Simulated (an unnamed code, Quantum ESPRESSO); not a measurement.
# Zr2NOS MXene, 1 layer against a metal electrode, part 2 of 4

How does the Fermi level of Zr2NOS MXene, 1 layer move as charge is added against a counter-electrode?

Quantum ESPRESSO 7.5; plane-wave DFT, PBE, GBRV ultrasoft pseudopotentials; geometry by the unnamed code with PAW datasets.

So far: The structure; Geometry from the unnamed code.

### 3. Self-consistent run: charge -0.0269 e

ESM with bc3 puts vacuum below and a metal electrode at the cell's upper end, z = c/2, which holds the counter charge and sets the zero of potential. tot_charge counts missing electrons, so a negative value adds electrons. The energies and forces that the log prints for charged cells are not used here.

Level of this step: plane-wave DFT, PBE, GBRV ultrasoft pseudopotentials (Quantum ESPRESSO 7.5).

Input file q0.in:

```
&control
  prefix = 'q0'
  outdir = './out'
  pseudo_dir = './pseudo'
  calculation = 'scf'
  tprnfor = .true.
/
&system
  ibrav = 0
  nat = 5
  ntyp = 4
  ecutwfc = 40
  ecutrho = 200
  occupations = 'smearing'
  smearing = 'fd'
  degauss = 0.004
  assume_isolated = 'esm'
  esm_bc = 'bc3'
  tot_charge = -0.0269
/
&electrons
  conv_thr = 1e-08
  mixing_beta = 0.4
  electron_maxstep = 120
  mixing_mode = 'local-TF'
/
ATOMIC_SPECIES
  S   32.0600  s_pbe_v1.4.uspp.F.UPF
  Zr  91.2240  zr_pbe_v1.uspp.F.UPF
  N   14.0070  n_pbe_v1.2.uspp.F.UPF
  O   15.9990  o_pbe_v1.2.uspp.F.UPF
CELL_PARAMETERS angstrom
  3.33852999337272 0.00000000000000 -0.00000000000000
  -1.66926499668636 2.89125178555707 0.00000000000000
  -0.00000000000000 -0.00000000000000 21.63652604580000
ATOMIC_POSITIONS crystal
  S   0.333333333333 0.666666666667 0.018387287465
  Zr  0.666666666667 0.333333333333 0.092571051132
  N   -0.000000000000 0.000000000000 0.155825358760
  Zr  0.333333333333 0.666666666667 0.215822871903
  O   0.666666666667 0.333333333333 0.258921555336
K_POINTS automatic
  24 24 1 0 0 0
```

Started as:

```
> OMP_NUM_THREADS=1 mpirun -n 4 pw.x -nk 4 -in q0.in > q0.out
```

The log of the run:

```text
Program PWSCF v.7.5 starts
[citation notice left out]

     Parallel version (MPI & OpenMP), running on       4 processor cores
     Number of MPI processes:                 4
     Threads/MPI process:                     1

     MPI processes distributed on     1 nodes
[...]
Current dimensions of program PWSCF are:
     Max number of different atomic species (ntypx) = 10
     Max number of k-points (npk) =  40000
     Max angular momentum in pseudopotentials (lmaxx) =  4
     Message from routine setup:
     using ibrav=0 with symmetry is DISCOURAGED, use correct ibrav instead

     K-points division:     npool     =       4
     Subspace diagonalization in iterative solution of the eigenvalue problem:
     a serial algorithm will be used

     G-vector sticks info
     --------------------
     sticks:   dense  smooth     PW     G-vecs:    dense   smooth      PW
     Sum         559     433    127                67391    48033    7969

     Using Slab Decomposition

     bravais-lattice index     =            0
     lattice parameter (alat)  =       6.3089  a.u.
     unit-cell volume          =    1409.3710 (a.u.)^3
     number of atoms/cell      =            5
     number of atomic types    =            4
     number of electrons       =        41.03
     number of Kohn-Sham states=           25
     kinetic-energy cutoff     =      40.0000  Ry
     charge density cutoff     =     200.0000  Ry
     scf convergence threshold =      1.0E-08
     mixing beta               =       0.4000
     number of iterations used =            8  local-TF  mixing
     Exchange-correlation= SLA  PW   PBE  PBE
                           (   1   4   3   4   0   0   0)

     Effective Screening Medium Method
     =================================
     Boundary Conditions: Vacuum-Slab-Metal
     total charge in unit cell        =  -0.0269
     grid points for fit at edges     =        4

     celldm(1)=   6.308907  celldm(2)=   0.000000  celldm(3)=   0.000000
     celldm(4)=   0.000000  celldm(5)=   0.000000  celldm(6)=   0.000000

     crystal axes: (cart. coord. in units of alat)
               a(1) = (   1.000000   0.000000  -0.000000 )
               a(2) = (  -0.500000   0.866025   0.000000 )
               a(3) = (  -0.000000  -0.000000   6.480854 )

     reciprocal axes: (cart. coord. in units 2 pi/alat)
               b(1) = (  1.000000  0.577350  0.000000 )
               b(2) = (  0.000000  1.154701  0.000000 )
               b(3) = (  0.000000  0.000000  0.154301 )

     PseudoPot. # 1 for S  read from file:
     ./pseudo/s_pbe_v1.4.uspp.F.UPF
     Pseudo is Ultrasoft + core correction, Zval =  6.0
     Generated by new atomic code, or converted to UPF format
     Using radial grid of  907 points,  6 beta functions with:
                l(1) =   0
                l(2) =   0
                l(3) =   1
                l(4) =   1
                l(5) =   2
                l(6) =   2
     Q(r) pseudized with  8 coefficients,  rinner =    1.300   1.300   1.300
                                                       1.300   1.300

     PseudoPot. # 2 for Zr read from file:
     ./pseudo/zr_pbe_v1.uspp.F.UPF
     Pseudo is Ultrasoft + core correction, Zval = 12.0
     Generated by new atomic code, or converted to UPF format
     Using radial grid of  887 points,  6 beta functions with:
                l(1) =   0
                l(2) =   0
                l(3) =   1
                l(4) =   1
                l(5) =   2
                l(6) =   2
     Q(r) pseudized with  6 coefficients,  rinner =    1.200   1.200   1.200
                                                       1.200   1.200

     PseudoPot. # 3 for N  read from file:
     ./pseudo/n_pbe_v1.2.uspp.F.UPF
     Pseudo is Ultrasoft + core correction, Zval =  5.0
     Generated by new atomic code, or converted to UPF format
     Using radial grid of  729 points,  4 beta functions with:
                l(1) =   0
                l(2) =   0
                l(3) =   1
                l(4) =   1
     Q(r) pseudized with  8 coefficients,  rinner =    0.900   0.900   0.900

     PseudoPot. # 4 for O  read from file:
     ./pseudo/o_pbe_v1.2.uspp.F.UPF
     Pseudo is Ultrasoft + core correction, Zval =  6.0
     Generated by new atomic code, or converted to UPF format
     Using radial grid of  737 points,  5 beta functions with:
                l(1) =   0
                l(2) =   0
                l(3) =   1
                l(4) =   1
                l(5) =   2
     Q(r) pseudized with  8 coefficients,  rinner =    0.900   0.900   0.900
                                                       0.900   0.900

     atomic species   valence    mass     pseudopotential
     S                 6.00    32.06000     S ( 1.00)
     Zr               12.00    91.22400     Zr( 1.00)
     N                 5.00    14.00700     N ( 1.00)
     O                 6.00    15.99900     O ( 1.00)

      6 Sym. Ops. (no inversion) found

   Cartesian axes

     site n.     atom                  positions (alat units)
         1        S      tau(   1) = (  -0.0000000   0.5773503   0.1191653  )
         2        Zr     tau(   2) = (   0.5000000   0.2886751   0.5999395  )
         3        N      tau(   3) = (  -0.0000000   0.0000000   1.0098814  )
         4        Zr     tau(   4) = (  -0.0000000   0.5773503   1.3987166  )
         5        O      tau(   5) = (   0.5000000   0.2886751   1.6780328  )

     number of k points=    61  Fermi-Dirac smearing, width (Ry)=  0.0040
                       cart. coord. in units 2pi/alat
        k(    1) = (   0.0000000   0.0000000   0.0000000), wk =   0.0034722
        k(    2) = (   0.0000000   0.0481125   0.0000000), wk =   0.0208333
        k(    3) = (   0.0000000   0.0962250   0.0000000), wk =   0.0208333
        k(    4) = (   0.0000000   0.1443376   0.0000000), wk =   0.0208333
        k(    5) = (   0.0000000   0.1924501   0.0000000), wk =   0.0208333
        k(    6) = (   0.0000000   0.2405626   0.0000000), wk =   0.0208333
        k(    7) = (   0.0000000   0.2886751   0.0000000), wk =   0.0208333
        k(    8) = (   0.0000000   0.3367877   0.0000000), wk =   0.0208333
        k(    9) = (   0.0000000   0.3849002   0.0000000), wk =   0.0208333
        k(   10) = (   0.0000000   0.4330127   0.0000000), wk =   0.0208333
[...]
k(   61) = (   0.3333333   0.5773503   0.0000000), wk =   0.0069444

     Dense  grid:    67391 G-vectors     FFT dimensions: (  30,  30, 192)

     Smooth grid:    48033 G-vectors     FFT dimensions: (  25,  25, 180)

[...]
estimated scf accuracy    <       0.06991267 Ry

     iteration #  7     ecut=    40.00 Ry     beta= 0.40
[...]
negative rho (up, down):  1.238E-01 0.000E+00

[...]
total energy              =    -275.45012285 Ry
     estimated scf accuracy    <       0.11510315 Ry

     iteration #  8     ecut=    40.00 Ry     beta= 0.40
[...]
negative rho (up, down):  1.257E-01 0.000E+00

[...]
total energy              =    -275.44260306 Ry
     estimated scf accuracy    <       0.04808350 Ry

     iteration #  9     ecut=    40.00 Ry     beta= 0.40
[...]
negative rho (up, down):  1.255E-01 0.000E+00

[...]
total energy              =    -275.44419790 Ry
     estimated scf accuracy    <       0.01396628 Ry

     iteration # 10     ecut=    40.00 Ry     beta= 0.40
[...]
negative rho (up, down):  1.250E-01 0.000E+00

[...]
total energy              =    -275.45423649 Ry
     estimated scf accuracy    <       0.00458678 Ry

     iteration # 11     ecut=    40.00 Ry     beta= 0.40
[...]
negative rho (up, down):  1.249E-01 0.000E+00

[...]
total energy              =    -275.45444927 Ry
     estimated scf accuracy    <       0.00367341 Ry

     iteration # 12     ecut=    40.00 Ry     beta= 0.40
[...]
negative rho (up, down):  1.244E-01 0.000E+00

[...]
total energy              =    -275.45800591 Ry
     estimated scf accuracy    <       0.00364559 Ry

     iteration # 13     ecut=    40.00 Ry     beta= 0.40
[...]
negative rho (up, down):  1.244E-01 0.000E+00

[...]
total energy              =    -275.45157331 Ry
     estimated scf accuracy    <       0.01108081 Ry

     iteration # 14     ecut=    40.00 Ry     beta= 0.40
[...]
negative rho (up, down):  1.249E-01 0.000E+00

[...]
total energy              =    -275.45698358 Ry
     estimated scf accuracy    <       0.00635951 Ry

[...]
iteration # 24     ecut=    40.00 Ry     beta= 0.40
[...]
negative rho (up, down):  1.251E-01 0.000E+00

[...]
total energy              =    -275.45420728 Ry
     estimated scf accuracy    <       0.00001438 Ry

     iteration # 25     ecut=    40.00 Ry     beta= 0.40
[...]
negative rho (up, down):  1.252E-01 0.000E+00

[...]
total energy              =    -275.45412703 Ry
     estimated scf accuracy    <       0.00000635 Ry

     iteration # 26     ecut=    40.00 Ry     beta= 0.40
[...]
negative rho (up, down):  1.252E-01 0.000E+00

[...]
total energy              =    -275.45415494 Ry
     estimated scf accuracy    <       0.00000069 Ry

     iteration # 27     ecut=    40.00 Ry     beta= 0.40
[...]
negative rho (up, down):  1.252E-01 0.000E+00

[...]
total energy              =    -275.45413019 Ry
     estimated scf accuracy    <       0.00000041 Ry

     iteration # 28     ecut=    40.00 Ry     beta= 0.40
[...]
negative rho (up, down):  1.252E-01 0.000E+00

[...]
total energy              =    -275.45412197 Ry
     estimated scf accuracy    <       0.00000012 Ry

     iteration # 29     ecut=    40.00 Ry     beta= 0.40
[...]
c_bands:  1 eigenvalues not converged
[...]
negative rho (up, down):  1.252E-01 0.000E+00

[...]
total energy              =    -275.45412309 Ry
     estimated scf accuracy    <       0.00000004 Ry

     iteration # 30     ecut=    40.00 Ry     beta= 0.40
[...]
c_bands:  1 eigenvalues not converged
     c_bands:  1 eigenvalues not converged
     c_bands:  1 eigenvalues not converged
[...]
negative rho (up, down):  1.252E-01 0.000E+00

[...]
total energy              =    -275.45412325 Ry
     estimated scf accuracy    <       0.00000003 Ry

     iteration # 31     ecut=    40.00 Ry     beta= 0.40
[...]
c_bands:  1 eigenvalues not converged
     c_bands:  1 eigenvalues not converged
[...]
negative rho (up, down):  1.252E-01 0.000E+00

[...]
End of self-consistent calculation

          k = 0.0000 0.0000 0.0000 (  6071 PWs)   bands (ev):

   -52.3393 -51.2743 -30.5915 -30.1103 -30.1103 -29.4172 -29.1014 -29.1014
   -21.2779 -17.1030 -14.9183  -8.5812  -8.1906  -8.1906  -6.7524  -5.8322
    -5.8322  -4.7225  -3.1781  -3.1781  -1.6819  -1.6818  -1.5108  -0.1174
    -0.0329

          k = 0.0000 0.0481 0.0000 (  6047 PWs)   bands (ev):

   -52.3381 -51.2732 -30.5881 -30.1260 -30.1129 -29.4145 -29.1124 -29.1037
   -21.2669 -17.0982 -14.9106  -8.5697  -8.1816  -8.1736  -6.7184  -5.9153
    -5.8416  -4.7047  -3.2817  -3.2246  -1.7094  -1.6089  -1.4461  -0.1985
     0.0651

          k = 0.0000 0.0962 0.0000 (  6029 PWs)   bands (ev):

   -52.3346 -51.2701 -30.5782 -30.1711 -30.1206 -29.4070 -29.1445 -29.1104
   -21.2358 -17.0844 -14.8866  -8.5382  -8.1497  -8.1242  -6.6365  -6.0999
    -5.8701  -4.7254  -3.5058  -3.3342  -1.8165  -1.4260  -1.2823  -0.2542
     0.1719

          k = 0.0000 0.1443 0.0000 (  6051 PWs)   bands (ev):

   -52.3290 -51.2651 -30.5627 -30.2409 -30.1327 -29.3960 -29.1950 -29.1210
   -21.1896 -17.0627 -14.8444  -8.4949  -8.0851  -8.0470  -6.6144  -6.2202
    -5.9177  -4.8914  -3.7239  -3.4575  -1.9872  -1.1970  -1.0914  -0.2465
     0.2617

          k = 0.0000 0.1925 0.0000 (  6049 PWs)   bands (ev):

   -52.3217 -51.2586 -30.5437 -30.3280 -30.1484 -29.3829 -29.2594 -29.1349
   -21.1350 -17.0348 -14.7816  -8.4490  -7.9844  -7.9499  -6.7769  -6.1330
    -5.9809  -5.1881  -3.9225  -3.5659  -2.1824  -0.9652  -0.9071  -0.2034
     0.3816

          k = 0.0000 0.2406 0.0000 (  6055 PWs)   bands (ev):

   -52.3132 -51.2510 -30.5286 -30.4193 -30.1667 -29.3720 -29.3296 -29.1510
   -21.0798 -17.0019 -14.6976  -8.4107  -7.8609  -7.8435  -6.9777  -6.0517
    -6.0088  -5.4954  -4.1438  -3.6511  -2.3716  -0.7445  -0.7376  -0.1524
     0.5404

[...]
the Fermi energy is    -2.1557 ev

!    total energy              =    -275.45411570 Ry
     estimated scf accuracy    <          4.3E-09 Ry
     smearing contrib. (-TS)   =      -0.00110015 Ry
     internal energy E=F+TS    =    -275.45301555 Ry

     The total energy is F=E-TS. E is the sum of the following terms:
     one-electron contribution =  -15180.70426544 Ry
     hartree contribution      =    7588.81667633 Ry
     xc contribution           =     -56.87429193 Ry
     ewald contribution        =    7373.30886549 Ry

     convergence has been achieved in  31 iterations

     negative rho (up, down):  1.252E-01 0.000E+00

     Forces acting on atoms (cartesian axes, Ry/au):

     atom    1 type  1   force =     0.00000000   -0.00000000    0.00042257
     atom    2 type  2   force =     0.00000000    0.00000000    0.00064680
     atom    3 type  3   force =     0.00000000    0.00000000    0.00187072
     atom    4 type  2   force =     0.00000000    0.00000000   -0.01202387
     atom    5 type  4   force =     0.00000000   -0.00000000    0.00934966

     Total force =     0.015365     Total SCF correction =     0.000257

[...]
=------------------------------------------------------------------------------=
   JOB DONE.
=------------------------------------------------------------------------------=
[...]
```

This step gave:

```
Fermi energy                                                   : -2.156 eV
vacuum line at the lower end of the cell, over the Fermi level : 5.693 eV
slope of the potential above                                   : -0.5029 eV/Å
vacuum line at the upper end of the cell, over the Fermi level : 2.156 eV
```

Electrostatic potential energy of an electron; zero at the Fermi level. The potential energy, planar mean by z:

```tsv
z (Å)	potential energy, planar mean (eV)
-10.5	5.69
-10.0	5.69
-9.5	5.69
-9.0	5.69
-8.5	5.69
-8.0	5.69
-7.5	5.69
-7.0	5.69
-6.5	5.69
-6.0	5.69
-5.5	5.69
-5.0	5.69
-4.5	5.69
-4.0	5.69
-3.5	5.69
-3.0	5.69
-2.5	5.69
-2.0	5.67
-1.5	5.59
-1.0	5.18
-0.5	3.06
0.0	-5.66
0.5	-11.4
1.0	-5.63
1.5	-13.2
2.0	-25.3
2.5	-13.5
3.0	-6.39
3.5	-9.23
4.0	-9.48
4.5	-24.2
5.0	-20.7
5.5	-11.6
6.0	-2.06
6.5	3.16
7.0	3.86
7.5	3.78
8.0	3.57
8.5	3.32
9.0	3.07
9.5	2.82
10.0	2.57
10.5	2.32
```

The run needed 31 iterations to bring the estimated error under 1e-08 Ry.

Inside the slab this potential holds the local part of the pseudopotentials, which can be repulsive at the nuclei; only its value in the vacuum has a meaning of its own.

Gauss's law asks for a slope of 180.95 q/A = -0.504 eV/Å in the gap; the run gives -0.503.

### 4. Self-consistent run: charge -0.0134 e

The charge is stepped; where the run before has converged, its density is the start.

q1.in, as its differences from the input of step 3:

```diff
@@ -1,3 +1,3 @@
 &control
-  prefix = 'q0'
+  prefix = 'q1'
   outdir = './out'
@@ -18,3 +18,3 @@
   esm_bc = 'bc3'
-  tot_charge = -0.0269
+  tot_charge = -0.0134
 /
@@ -25,2 +25,3 @@
   mixing_mode = 'local-TF'
+  startingpot = 'file'
 /
```

Started as:

```
> cp -r out/q0.save out/q1.save
> OMP_NUM_THREADS=1 mpirun -n 4 pw.x -nk 4 -in q1.in > q1.out
```

The log of the run:

```text
[banner, memory and clock lines left out]
Program PWSCF v.7.5 starts
[...]
Message from routine setup:
[...]
number of electrons       =        41.01
     number of Kohn-Sham states=           25
     kinetic-energy cutoff     =      40.0000  Ry
     charge density cutoff     =     200.0000  Ry
[...]
number of k points=    61  Fermi-Dirac smearing, width (Ry)=  0.0040
[...]
Dense  grid:    67391 G-vectors     FFT dimensions: (  30,  30, 192)
[...]
The initial density is read from file :
[...]
negative rho (up, down):  1.252E-01 0.000E+00
     Starting wfcs are   38 randomized atomic wfcs
[...]
negative rho (up, down):  1.252E-01 0.000E+00
[...]
estimated scf accuracy    <       0.01806850 Ry
[...]
negative rho (up, down):  1.256E-01 0.000E+00
[...]
estimated scf accuracy    <       0.01217789 Ry
[...]
negative rho (up, down):  1.255E-01 0.000E+00
[...]
estimated scf accuracy    <       0.00063800 Ry
[...]
negative rho (up, down):  1.254E-01 0.000E+00
[...]
estimated scf accuracy    <       0.00094100 Ry
[...]
negative rho (up, down):  1.251E-01 0.000E+00
[...]
estimated scf accuracy    <       0.00043325 Ry
[...]
negative rho (up, down):  1.250E-01 0.000E+00
[...]
estimated scf accuracy    <       0.00007549 Ry
[...]
negative rho (up, down):  1.251E-01 0.000E+00
[...]
estimated scf accuracy    <       0.00008180 Ry
[...]
negative rho (up, down):  1.249E-01 0.000E+00
[...]
estimated scf accuracy    <       0.00002421 Ry
[...]
negative rho (up, down):  1.249E-01 0.000E+00
[...]
estimated scf accuracy    <       0.00011226 Ry
[...]
negative rho (up, down):  1.250E-01 0.000E+00
[...]
estimated scf accuracy    <       0.00004713 Ry
[...]
negative rho (up, down):  1.250E-01 0.000E+00
[...]
estimated scf accuracy    <       0.00002325 Ry
[...]
negative rho (up, down):  1.252E-01 0.000E+00
[...]
estimated scf accuracy    <       0.00001113 Ry
[...]
negative rho (up, down):  1.251E-01 0.000E+00
[...]
estimated scf accuracy    <       0.00008424 Ry
[...]
negative rho (up, down):  1.252E-01 0.000E+00
[...]
estimated scf accuracy    <       0.00006931 Ry
[...]
negative rho (up, down):  1.251E-01 0.000E+00
[...]
estimated scf accuracy    <       0.00007984 Ry
[...]
negative rho (up, down):  1.251E-01 0.000E+00
[...]
estimated scf accuracy    <       0.00000868 Ry
[...]
negative rho (up, down):  1.252E-01 0.000E+00
[...]
estimated scf accuracy    <       0.00000553 Ry
[...]
negative rho (up, down):  1.252E-01 0.000E+00
[...]
estimated scf accuracy    <       0.00000594 Ry
[...]
negative rho (up, down):  1.252E-01 0.000E+00
[...]
estimated scf accuracy    <       0.00000233 Ry
[...]
negative rho (up, down):  1.252E-01 0.000E+00
[...]
estimated scf accuracy    <       0.00000667 Ry
[...]
negative rho (up, down):  1.252E-01 0.000E+00
[...]
estimated scf accuracy    <       0.00000082 Ry
[...]
negative rho (up, down):  1.252E-01 0.000E+00
[...]
estimated scf accuracy    <       0.00000033 Ry
[...]
negative rho (up, down):  1.252E-01 0.000E+00
[...]
estimated scf accuracy    <       0.00000051 Ry
[...]
negative rho (up, down):  1.252E-01 0.000E+00
[...]
estimated scf accuracy    <       0.00000031 Ry
[...]
negative rho (up, down):  1.252E-01 0.000E+00
[...]
estimated scf accuracy    <       0.00000932 Ry
[...]
negative rho (up, down):  1.252E-01 0.000E+00
[...]
estimated scf accuracy    <       0.00000639 Ry
[...]
negative rho (up, down):  1.252E-01 0.000E+00
[...]
estimated scf accuracy    <       0.00000519 Ry
[...]
negative rho (up, down):  1.252E-01 0.000E+00
[...]
estimated scf accuracy    <       0.00000055 Ry
[...]
negative rho (up, down):  1.253E-01 0.000E+00
[...]
estimated scf accuracy    <       0.00001547 Ry
[...]
negative rho (up, down):  1.253E-01 0.000E+00
[...]
estimated scf accuracy    <       0.00000250 Ry
[...]
negative rho (up, down):  1.253E-01 0.000E+00
[...]
estimated scf accuracy    <       0.00000003 Ry
[...]
negative rho (up, down):  1.253E-01 0.000E+00
[...]
the Fermi energy is    -3.3370 ev
!    total energy              =    -275.45138067 Ry
     estimated scf accuracy    <          9.0E-09 Ry
     smearing contrib. (-TS)   =      -0.00108592 Ry
     internal energy E=F+TS    =    -275.45029475 Ry
[...]
one-electron contribution =  -15177.17821779 Ry
     hartree contribution      =    7585.28477081 Ry
     xc contribution           =     -56.86571326 Ry
     ewald contribution        =    7373.30886549 Ry
     convergence has been achieved in  32 iterations
     negative rho (up, down):  1.253E-01 0.000E+00
[...]
Total force =     0.008534     Total SCF correction =     0.000458
[...]
```

Numbers from this step:

| Property | Result |
| --- | --- |
| Fermi energy | -3.337 eV |
| vacuum line at the lower end of the cell, over the Fermi level | 5.688 eV |
| slope of the potential above | -0.2505 eV/Å |
| vacuum line at the upper end of the cell, over the Fermi level | 3.337 eV |

The electrode's potential over the Fermi level goes from 2.156 to 3.337 eV, the far face's from 5.693 to 5.688 eV.

[end of part 2 of 4]

[Logs are printed without paths, hosts, clocks, repeated set-up lines and the standing remarks that a program may print on its own settings, such as how far it seeks lower states.]

[Hosts, paths, dates, database ids (printed as entryN), source tags and the programs' standing remarks are cut or masked in the printed files.]

[Maps of the electrostatic potential energy from the unnamed code leave out the sawtooth potential of an applied field or a dipole correction, so their vacuum need not be flat; planar profiles and work functions include it.]
